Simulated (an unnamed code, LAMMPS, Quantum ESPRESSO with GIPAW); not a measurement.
# From local structure to NMR parameters in B12Ca6O24

The model is a borate glass of 42 atoms, B12Ca6O24, relaxed by DFT.

```xyz
42
Lattice="8.3149 -0.2421 0.1994 -0.2421 7.6378 -0.1286 0.1994 -0.1286 7.4195" Properties=species:S:1:pos:R:3 pbc="T T T"
B     6.7537    3.0999    7.5309
B     7.4019    0.8945    1.3006
B     1.9248    4.0556    0.3907
B     5.8215    6.8691    7.4874
B     6.0385    0.4295    3.5682
B     1.6811    0.9706    1.8508
B     5.2673    4.8705    1.6236
B     2.8221    2.1172    6.2049
B     7.3991    6.0435    4.0171
B     5.2183    2.2200    5.4317
B     8.0627    4.3247    5.7152
B     3.9756    6.1286    3.4438
Ca    8.0205    1.0754    5.8395
Ca    2.3744    3.7241    3.7095
Ca    4.1845    1.4702    1.3427
Ca    0.2864    6.1060    0.8988
Ca    2.8534    6.8314    6.1641
Ca    7.6318    3.0355    2.8078
O     6.2716    0.9654    2.2159
O     0.2724    1.0305    1.9295
O     3.8437    2.3550    5.2392
O     4.5076    4.9826    2.7728
O     2.4159    1.7643    2.6591
O     7.9915    5.6445    5.2266
O     6.8766    7.3284    4.0968
O     5.7492    2.6587    6.5914
O     7.3532    5.2894    2.9138
O     7.2285   -0.2439    0.3453
O     7.5304    4.2088    7.0010
O     1.9788    4.9039    6.8792
O     1.9051    1.2067    5.8988
O     1.3713    4.1659    1.6414
O     5.1589   -0.0247    6.9689
O     2.8840    5.8675    4.1647
O     5.8085    3.6227    1.3635
O     4.5413    7.3804    3.4160
O     7.4822    2.1548    0.5194
O     2.2601    0.0397    1.0193
O     5.2327    5.8349    0.6783
O     6.0166    1.7182    4.4240
O     0.1790    3.5222    4.7530
O     2.8890    2.7669    7.4427
```

Atoms are numbered through the whole cell, in this order.

```
atom  surroundings   further  mean bond (Å)  bridge angle (°)
  B1          B[4]  next 4 B          1.471               137
  B2          B[4]  next 4 B          1.472               131
  B3          B[3]  next 1 B          1.389               125
  B4          B[3]  next 2 B          1.379               134
  B5          B[4]  next 4 B          1.479               137
  B6          B[3]  next 1 B          1.379               142
  B7          B[3]  next 3 B          1.373               138
  B8          B[3]  next 2 B          1.384               126
  B9          B[3]  next 2 B          1.377               131
 B10          B[3]  next 3 B          1.374               140
 B11          B[3]  next 2 B          1.390               126
 B12          B[3]  next 2 B          1.379               137
Ca13         Ca[7]         -          2.452                 -
Ca14         Ca[6]         -          2.404                 -
Ca15         Ca[8]         -          2.530                 -
Ca16         Ca[7]         -          2.416                 -
Ca17         Ca[5]         -          2.297                 -
Ca18         Ca[8]         -          2.451                 -
```

**Question.** What NMR parameters does DFT with PBEsol give for these sites (GIPAW shieldings, PAW field gradients)?

σ_iso holds no macroscopic shape term. C_Q is for 43Ca and 11B.

```
atom  σ_iso (ppm)  span (ppm)  C_Q (MHz)   η_Q
  B1         88.8         6.5      -0.32  0.60
  B2         88.1         4.7       0.14  0.56
  B3         69.4        41.5       2.37  0.62
  B4         71.8        47.3       2.39  0.53
  B5         87.9         7.4       0.46  0.59
  B6         68.9        36.1       2.31  0.55
  B7         74.9         6.2       2.39  0.18
  B8         68.6        49.2       2.66  0.49
  B9         71.2        39.2       2.37  0.32
 B10         75.8        12.2       2.37  0.11
 B11         68.9        32.2       2.59  0.22
 B12         71.4        47.2       2.31  0.64
Ca13         1061          96       3.56  0.06
Ca14         1050         111       6.55  0.32
Ca15         1051         142       5.19  0.42
Ca16         1033          74      -3.16  0.66
Ca17         1027          79       4.19  0.80
Ca18         1061          51       2.76  0.80
```

The 43Ca classes overlap, and bond length explains only part of their spread (correlation with the shift (read from the shieldings) -0.69 over 6 atoms). Higher coordination shields B: the mean shift (read from the shieldings) drops by 17 ppm for each further neighbour. Planar BO3 has the far larger coupling (P_Q 2.5 against 0.3 MHz), which broadens its line and pulls it towards the narrow BO4 line, the more so the weaker the magnet. Over the 9 sites of class B[3], σ_iso falls with the mean bond length, by 3.6 ppm for each 0.01 Å (correlation -0.81). The shares of structural units belong to this one small cell, cooled at 20 K/ps, and are not those of a real glass; strain and the lack of motion tend to raise C_Q of tetrahedral and modifier sites. The response used a single k-point, (¼, ¼, ¼). In tests on three oxide cells of about 25 atoms that left errors of 1 to 3.5 ppm on Si and Al, under 1 ppm on B, Li and H and 5 to 12 ppm on O (r.m.s., against a shifted 2×2×2 mesh); other nuclei were not tested. Spans missed by up to 10 ppm on Si and Al and by tens of ppm on O, so none are given for anions.

Source: calculation with the unnamed code and Quantum ESPRESSO with GIPAW.

Wall times in the study that this comes from, which may hold more runs than are used here (PBEsol, CaB2O4, 42 atoms), on shared hosts:

| program | run | k-mesh | cutoff | hardware | wall time |
| --- | --- | --- | --- | --- | --- |
| unnamed code | SCF and fields at the nuclei | 2×2×2 | 420 eV | 2 threads of Intel Xeon at 2.30GHz | 23 s |

Each time is that of one step. Some steps read the files of earlier runs, which need not all be listed here.

[Logs are printed without paths, hosts, clocks, repeated set-up lines and the standing remarks that a program may print on its own settings, such as how far it seeks lower states.]

[Hosts, paths, dates, database ids (printed as entryN), source tags and the programs' standing remarks are cut or masked in the printed files.]

[Where a shifted k mesh is named, it is that of the shielding runs; field gradients and relaxations by the unnamed code can have run on the unshifted mesh.]

[This study's Quantum ESPRESSO runs used a patched development version (8.0dev).]
